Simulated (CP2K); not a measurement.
## Core excitations of mercaptoethylene

Where do the core excitations of mercaptoethylene lie (S L₂,₃ and C K edges), and which settings decide that?

Main program and level: CP2K 2026.2; linear-response TDDFT with core-valence separation, all-electron GAPW.

**1. The starting structure**

Bond lengths: C1–C2 1.336 Å, C2–S3 1.726 Å, C1–H4 1.085 Å, C1–H5 1.086 Å, C2–H6 1.086 Å, S3–H7 1.341 Å. Angles: C1–C2–S3 122.8°, C1–C2–H6 119.9°, S3–C2–H6 117.3°, C2–C1–H4 122.8°, C2–C1–H5 120.2°, H4–C1–H5 117.0°, C2–S3–H7 99.5°.

**2. Geometry**

The start structure is a rough guess, built from the bonding pattern.

Input file run.inp:

```
&GLOBAL
  PROJECT mol
  RUN_TYPE GEO_OPT
  PRINT_LEVEL LOW
  PREFERRED_DIAG_LIBRARY SCALAPACK
&END GLOBAL
&MOTION
  &GEO_OPT
    OPTIMIZER BFGS
    MAX_ITER 60
    MAX_FORCE 6.0E-4
    MAX_DR 6.0E-3
    RMS_DR 3.0E-3
  &END GEO_OPT
&END MOTION
&FORCE_EVAL
  &DFT
    BASIS_SET_FILE_NAME BASIS_MOLOPT_UZH
    POTENTIAL_FILE_NAME POTENTIAL_UZH
    CHARGE 0
    &MGRID
      CUTOFF 320
      REL_CUTOFF 40
    &END MGRID
    &SCF
      EPS_SCF 1.0E-6
      MAX_SCF 60
    &END SCF
    &XC
      &XC_FUNCTIONAL PBE
      &END XC_FUNCTIONAL
    &END XC
  &END DFT
  &SUBSYS
    &CELL
      ABC 11 11 11
      PERIODIC XYZ
    &END CELL
    &TOPOLOGY
      &CENTER_COORDINATES
      &END CENTER_COORDINATES
    &END TOPOLOGY
    &COORD
      C    -0.817700    0.372700   -0.067700
      C     0.022900   -0.666000   -0.048200
      S     1.726300   -0.488000    0.165800
      H    -0.486000    1.399000    0.049800
      H    -1.882400    0.210800   -0.205400
      H    -0.360500   -1.675200   -0.170600
      H     1.797500    0.846800    0.276300
    &END COORD
    &KIND C
      BASIS_SET TZV2P-MOLOPT-PBE-GTH-q4
      POTENTIAL GTH-PBE-q4
    &END KIND
    &KIND S
      BASIS_SET TZV2P-MOLOPT-PBE-GTH-q6
      POTENTIAL GTH-PBE-q6
    &END KIND
    &KIND H
      BASIS_SET TZV2P-MOLOPT-PBE-GTH-q1
      POTENTIAL GTH-PBE-q1
    &END KIND
  &END SUBSYS
&END FORCE_EVAL
```

The run is started by

```sh
$ OMP_NUM_THREADS=2 cp2k.psmp -i run.inp -o run.out
```

Numbers of over 12 decimals in the logs are rounded to 6 here.

The program printed:

```text
 [... set-up and first SCF ...]
    15 DIIS/Diag.  0.57E-06    0.7     0.00000039       -23.9271450616 -1.03E-12
  *** SCF run converged in    15 steps ***
  Electronic density on regular grids:        -18.0000000001       -0.0000000001
  Core density on regular grids:               17.9999999984       -0.0000000016
  Total charge density on r-space grids:       -0.0000000016
  Total charge density g-space grids:          -0.0000000016
  Overlap energy of the core charge distribution:               2.05997e-06
[...]
Total charge density on r-space grids:       -0.0000000015
  Total charge density g-space grids:          -0.0000000015
  Overlap energy of the core charge distribution:               1.82646e-06
  Self energy of the core charge distribution:                -56.461581
  Core Hamiltonian energy:                                     15.616778
  Hartree energy:                                              24.013853
  Exchange-correlation energy:                                 -7.098802
  Total energy:                                               -23.929751
 ENERGY| Total FORCE_EVAL ( QS ) energy [hartree]            -23.929751
```

It took 84 s on 2 threads of Arm Neoverse V1, shared host; peak memory 0.72 GiB; 2.3 min of CPU time.

The optimisation converged. Bond lengths (Å): C1–C2 1.340, C2–S3 1.754, C–H 1.089 to 1.093, S–H 1.353.

**3. S L₂,₃ edge, PBEh(45%), aug-cc-pVTZ**

One atom of each bonding pattern is excited: S3 (bonded to C and H).

Input file run.inp:

```
&GLOBAL
  PROJECT mol
  RUN_TYPE ENERGY
  PRINT_LEVEL LOW
  PREFERRED_DIAG_LIBRARY SCALAPACK
&END GLOBAL
&FORCE_EVAL
  &DFT
    BASIS_SET_FILE_NAME EMSL_BASIS_SETS
    POTENTIAL_FILE_NAME POTENTIAL
    AUTO_BASIS RI_XAS MEDIUM
    CHARGE 0
    &MGRID
      CUTOFF 300
      REL_CUTOFF 50
      NGRIDS 5
    &END MGRID
    &QS
      METHOD GAPW
    &END QS
    &POISSON
      PERIODIC NONE
      PSOLVER WAVELET
    &END POISSON
    &SCF
      SCF_GUESS ATOMIC
      EPS_SCF 1.0E-07
      MAX_SCF 60
    &END SCF
    &RELATIVISTIC
      METHOD ZORA
      ZORA_TYPE MP
      TRANSFORMATION ATOM
    &END RELATIVISTIC
    &XC
      &XC_FUNCTIONAL
        &HYB_GGA_XC_PBEH
          _BETA 0.45
        &END HYB_GGA_XC_PBEH
      &END XC_FUNCTIONAL
      &HF
        FRACTION 0.45
        &MEMORY
          MAX_MEMORY 4800
        &END MEMORY
      &END HF
    &END XC
    &XAS_TDP
      &DONOR_STATES
        DEFINE_EXCITED BY_INDEX
        ATOM_LIST 3
        STATE_TYPES 2p
        N_SEARCH 7
        LOCALIZE
      &END DONOR_STATES
      TAMM_DANCOFF T
      N_EXCITED 16
      EXCITATIONS RCS_SINGLET
      EXCITATIONS RCS_TRIPLET
      SOC
      GRID S 150 200
      &KERNEL
        RI_REGION 3
        &XC_FUNCTIONAL
          &HYB_GGA_XC_PBEH
            _BETA 0.45
          &END HYB_GGA_XC_PBEH
        &END XC_FUNCTIONAL
        &EXACT_EXCHANGE
          FRACTION 0.45
        &END EXACT_EXCHANGE
      &END KERNEL
    &END XAS_TDP
    &LOCALIZE
    &END LOCALIZE
  &END DFT
  &SUBSYS
    &CELL
      ABC 12 12 12
      PERIODIC NONE
    &END CELL
    &TOPOLOGY
      &CENTER_COORDINATES
      &END CENTER_COORDINATES
    &END TOPOLOGY
    &COORD
      C    -0.859191    0.393183   -0.068731
      C     0.023655   -0.614704   -0.046425
      S     1.764043   -0.546893    0.162902
      H    -0.560653    1.434773    0.047559
      H    -1.918888    0.184434   -0.209482
      H    -0.311375   -1.647975   -0.166567
      H     1.862409    0.797182    0.280743
    &END COORD
    &KIND C
      BASIS_SET aug-cc-pVTZ
      POTENTIAL ALL
    &END KIND
    &KIND S
      BASIS_SET aug-cc-pVTZ
      POTENTIAL ALL
    &END KIND
    &KIND H
      BASIS_SET aug-cc-pVTZ
      POTENTIAL ALL
    &END KIND
  &END SUBSYS
&END FORCE_EVAL
```

The program printed:

```text
[banner, memory and clock lines left out]
 [... set-up lines ...]
 [... banner ...]
 TOTAL NUMBERS AND MAXIMUM NUMBERS
  Total number of            - Atomic kinds:                                   3
                             - Atoms:                                          7
                             - Shell sets:                                    75
                             - Shells:                                        80
                             - Primitive Cartesian functions:                119
                             - Cartesian basis functions:                    269
                             - Spherical basis functions:                    234
  Maximum angular momentum of the orbital basis functions:                     3
 SCF PARAMETERS         Density guess:                                    ATOMIC
                        max_scf:                                              60
                        max_scf_history:                                       0
                        max_diis:                                              4
                        eps_scf:                                        1.00E-07
                        eps_scf_history:                                0.00E+00
                        eps_diis:                                       1.00E-01
                        eps_eigval:                                     1.00E-05
                        level_shift [a.u.]:                             0.000000
                        Mixing method:                           DIRECT_P_MIXING
                        No outer SCF
 Extrapolation method: initial_guess
 Number of electrons:                                                         32
 Number of occupied orbitals:                                                 16
 Number of molecular orbitals:                                                16
 Number of orbital functions:                                                234
 Number of independent orbital functions:                                    234
 SCF WAVEFUNCTION OPTIMIZATION
  Step     Update method      Time    Convergence         Total energy    Change
     1 P_Mix/Diag. 0.40E+00   25.2     0.68980941      -478.7086391181 -4.79E+02
     2 P_Mix/Diag. 0.40E+00    3.5     0.40352991      -478.4024142709  3.06E-01
     3 P_Mix/Diag. 0.40E+00    3.5     0.24821884      -478.2772251706  1.25E-01
     4 P_Mix/Diag. 0.40E+00    3.5     0.14969342      -478.2244667909  5.28E-02
     5 P_Mix/Diag. 0.40E+00    3.5     0.08878152      -478.2011648124  2.33E-02
     6 DIIS/Diag.  0.37E-02    3.4     0.04852003      -478.1903038421  1.09E-02
     7 DIIS/Diag.  0.80E-03    3.4     0.00088431      -478.1787391986  1.16E-02
     8 DIIS/Diag.  0.15E-02    3.5     0.00158644      -478.1787349388  4.26E-06
     9 DIIS/Diag.  0.33E-03    3.5     0.00037509      -478.1787411295 -6.19E-06
    10 DIIS/Diag.  0.59E-04    3.5     0.00002128      -478.1787413133 -1.84E-07
    11 DIIS/Diag.  0.24E-04    3.5     0.00000599      -478.1787413174 -4.12E-09
    12 DIIS/Diag.  0.11E-04    3.5     0.00000195      -478.1787413178 -3.73E-10
    13 DIIS/Diag.  0.24E-05    3.5     0.00000096      -478.1787413179 -7.66E-11
    14 DIIS/Diag.  0.65E-06    3.5     0.00000054      -478.1787413179 -1.07E-11
    15 DIIS/Diag.  0.41E-06    3.5     0.00000024      -478.1787413179 -7.96E-13
    16 DIIS/Diag.  0.12E-06    3.4     0.00000004      -478.1787413179 -4.55E-13
  *** SCF run converged in    16 steps ***
  Electronic density on regular grids:        -20.0771029853       11.9228970147
  Core density on regular grids:               32.0000000000       -0.0000000000
  Hard and soft densities (Lebedev):         -132.3242700881     -120.4013729587
  Total Rho_soft + Rho1_hard - Rho1_soft      -32.0000001147
  Total charge density (r-space):              -0.0000001147
  Total Rho_soft + Rho0_soft (g-space):        -0.0000001481
  Overlap energy of the core charge distribution:               6.92345e-06
  Self energy of the core charge distribution:               -235.810881
  Core Hamiltonian energy:                                   -242.752826
  Hartree energy:                                              65.739327
  Exchange-correlation energy:                                 -5.070883
  Hartree-Fock Exchange energy:                               -16.559661
  GAPW| Exc from hard and soft atomic rho1:                   -16.189956
  GAPW| local Eh = 1 center integrals:                        -27.533869
  Total energy:                                              -478.178741
  !===========================================================================!
  !                              XAS TDP                                      !
  !    Starting TDDFPT driven X-rays absorption spectroscopy calculations     !
  !===========================================================================!
  # Create and initialize the XAS_TDP environment
 LOCALIZE| The spread relative to a set of orbitals is computed
 LOCALIZE| Orbitals to be localized: Those with index between          1 and        7
 LOCALIZE| Spread defined by the Berry phase operator
 LOCALIZE| Optimal unitary transformation generated by Jacobi algorithm
  XAS_TDP| Reference calculation: Restricted Closed-Shell Kohn-Sham
  XAS_TDP| Tamm-Dancoff Approximation (TDA): On
  XAS_TDP| Transition Dipole Representation: VELOCITY
  XAS_TDP| EPS_PGF_XAS: 1.0E-05 (= EPS_PGF_ORB)
  XAS_TDP| EPS_FILTER: 1.0E-10
  XAS_TDP| Radial Grid(s) Info: Kind,  na,  nr
                                   S, 150, 200
  XAS_TDP| RI Region's Radius:  3.00 Ang
  XAS_TDP| XC Kernel Functional(s) used for the kernel:
 [... set-up lines ...]
  XAS_TDP| Exact Exchange Kernel: Yes
  EXACT_EXCHANGE| Scale: 0.450
  EXACT_EXCHANGE| Potential : Coulomb
  EXACT_EXCHANGE| EPS_SCREENING: 1.0E-08
  XAS_TDP| Overlap matrix occupation:  1.00
  # Localizing core orbitals for better identification
    Spread Functional     sum_in -w_i ln(|z_in|^2)    sum_in w_i(1-|z_in|^2)
                          sum_in w_i(1-|z_in|^2)/n
    Initial Spread (Berry) :                 1.2141660355        1.2103562627
                                             0.1729080375
    Localization by iterative Jacobi rotation
    Localization  for spin   1 converged in   1033 iterations
    Spread Functional     sum_in -w_i ln(|z_in|^2)    sum_in w_i(1-|z_in|^2)
                          sum_in w_i(1-|z_in|^2)/n
    Total Spread (Berry) :                   1.0036976851        1.0014185149
                                             0.1430597878
  # Diagonalize localized MOs wrt the KS matrix in the subspace of each excited
    atom for better donor state identification.
  # Assign the relevant subset of the    7  lowest energy MOs to excited atoms
                    Associated    Associated        Distance to   MO spread (Ang^2)
  Spin  MO index    atom index     atom kind    MO center (Ang)   -w_i ln(|z_ij|^2)
     1         1             3             S          5.039E-06           3.552E-03
     1         4             3             S          1.932E-03           7.586E-02
     1         5             3             S          2.993E-04           6.845E-02
     1         6             3             S          1.603E-03           6.829E-02
     1         7             3             S          8.668E-05           6.804E-02
  # Integrating the xc kernel on the atomic grids ...
      Excited atom, natoms in RI_REGION:
                 3                    5
  # Computing the RI 3-center Coulomb integrals ...
  # Computing the RI 3-center Exchange integrals for batch    1(/   1) of 1 atoms of kind: S
  # Start of calculations for donor state of type 2p for atom   3 of kind S
    The following localized MO(s) have been associated with the donor state(s)
    based on the overlap with the components of a minimal STO basis:
                                             Spin   MO index     overlap(sum)
                                                1          5          1.56721
                                                1          6          1.45371
                                                1          7          1.18130
    The next best overlap for spin 1 is 0.00968 for MO with index    4
    Mulliken population analysis retricted to the associated MO(s) yields:
                                                  Spin  MO index     charge
                                                     1         5      1.031
                                                     1         6      1.018
                                                     1         7      1.001
    Calculations done:
    First singlet XAS excitation energy (eV):                162.528511
    First triplet XAS excitation energy (eV):                161.831763
    First SOC XAS excitation energy (eV):                    161.652096
  !===========================================================================!
  !     End of TDDFPT driven X-rays absorption spectroscopy calculations      !
  !===========================================================================!
 ENERGY| Total FORCE_EVAL ( QS ) energy [hartree]           -478.178741
```

Run time: 90 s. Hardware: 2 threads; peak memory 3 GiB.

234 basis functions. The leading line of an atom is its first one with 35 % of the strongest within 2.5 eV of its lowest line over the strength cut. The first lines with a strength over 0.0003, states within 0.01 eV together:

```
                  atom  energy (eV)  states  strength, one atom
S3 (bonded to C and H)       162.25       1              0.0042
                             162.55       2              0.0009
                             162.96       1              0.0014
                             163.15       1              0.0004
                             163.63       1              0.0009
                             163.77       1              0.0009
                             163.85       1              0.0025
```

Broadened with Gaussians of full width 0.5 eV, alike atoms added (oscillator strength per eV; rows of zeros left out):

```
E (eV)    sum
161.75  0.001
162.00  0.004
162.25  0.009
162.50  0.006
162.75  0.003
163.00  0.004
163.25  0.003
163.50  0.005
163.75  0.011
164.00  0.015
164.25  0.014
164.50  0.007
164.75  0.004
165.00  0.015
165.25  0.026
165.50  0.016
165.75  0.006
166.00  0.005
166.25  0.006
166.50  0.005
166.75  0.006
167.00  0.012
167.25  0.017
167.50  0.018
167.75  0.012
168.00  0.006
168.25  0.008
168.50  0.012
168.75  0.010
169.00  0.004
169.25  0.001
```

**4. GW2X correction, S L₂,₃ edge**

Changed: GW2X switched on. The orbitals of the earlier run with this functional and basis are copied in, so most of the SCF is skipped.

run.inp: that of step 3 with these lines changed.

```diff
@@ -25,3 +25,3 @@
     &SCF
-      SCF_GUESS ATOMIC
+      SCF_GUESS RESTART
       EPS_SCF 1.0E-07
@@ -72,2 +72,4 @@
       &END KERNEL
+      &GW2X
+      &END GW2X
     &END XAS_TDP
```

The program printed:

```text
 [... SCF ...]
 Total energy:                                              -478.178741
 [...]
  # Start of calculations for donor state of type 2p for atom   3 of kind S
    The following localized MO(s) have been associated with the donor state(s)
    based on the overlap with the components of a minimal STO basis:
                                             Spin   MO index     overlap(sum)
                                                1          5          1.56721
                                                1          6          1.45371
                                                1          7          1.18130
    The next best overlap for spin 1 is 0.00968 for MO with index    4
    Mulliken population analysis retricted to the associated MO(s) yields:
                                                  Spin  MO index     charge
                                                     1         5      1.031
                                                     1         6      1.018
                                                     1         7      1.001
    - GW2X correction for donor MO with spin  1 and MO index    5:
                             iteration                convergence (eV)
                                     1                        8.709277
                                     2                        2.336608
                                     3                        0.201463
                                     4                        0.008394
      Final GW2X shift for this donor MO (eV):   1.981678
    - GW2X correction for donor MO with spin  1 and MO index    6:
                             iteration                convergence (eV)
[...]
Final GW2X shift for this donor MO (eV):   2.186610
    - GW2X correction for donor MO with spin  1 and MO index    7:
                             iteration                convergence (eV)
[...]
4                        0.082282
                                     5                        0.001912
      Final GW2X shift for this donor MO (eV):   2.240990
    Calculations done:
    First singlet XAS excitation energy (eV):                164.680386
    First triplet XAS excitation energy (eV):                163.890137
    First SOC XAS excitation energy (eV):                    163.718969
    Ionization potentials for XPS (GW2X + SOC):              170.314449
                                                             169.408857
                                                             169.342580
  !===========================================================================!
  !     End of TDDFPT driven X-rays absorption spectroscopy calculations      !
  !===========================================================================!
 ENERGY| Total FORCE_EVAL ( QS ) energy [hartree]           -477.157487
```

Run time: 42 s. Hardware: 2 threads; peak memory 3.4 GiB.

The closing ENERGY line (-477.157 Ha) differs from the SCF total energy (-478.179 Ha); it is printed after the GW2X step and isn't used here.

The lowest line over the strength cut lies at 164.39 eV, against 162.25 eV (PBEh(45%), aug-cc-pVTZ).

Core ionisation energies at this level: S3 169.34/169.41/170.31 eV; the 2p½ level lies 0.94 eV above the 2p3/2 pair.

(Part 1 of 3 ends here.)

[Banner, clock and machine lines of the logs are left out without a mark of their own.]

[Logs are printed without paths, hosts, clocks, repeated set-up lines and the standing remarks that a program may print on its own settings, such as how far it seeks lower states.]

[Hosts, paths, dates, database ids (printed as entryN), source tags and the programs' standing remarks are cut or masked in the printed files.]
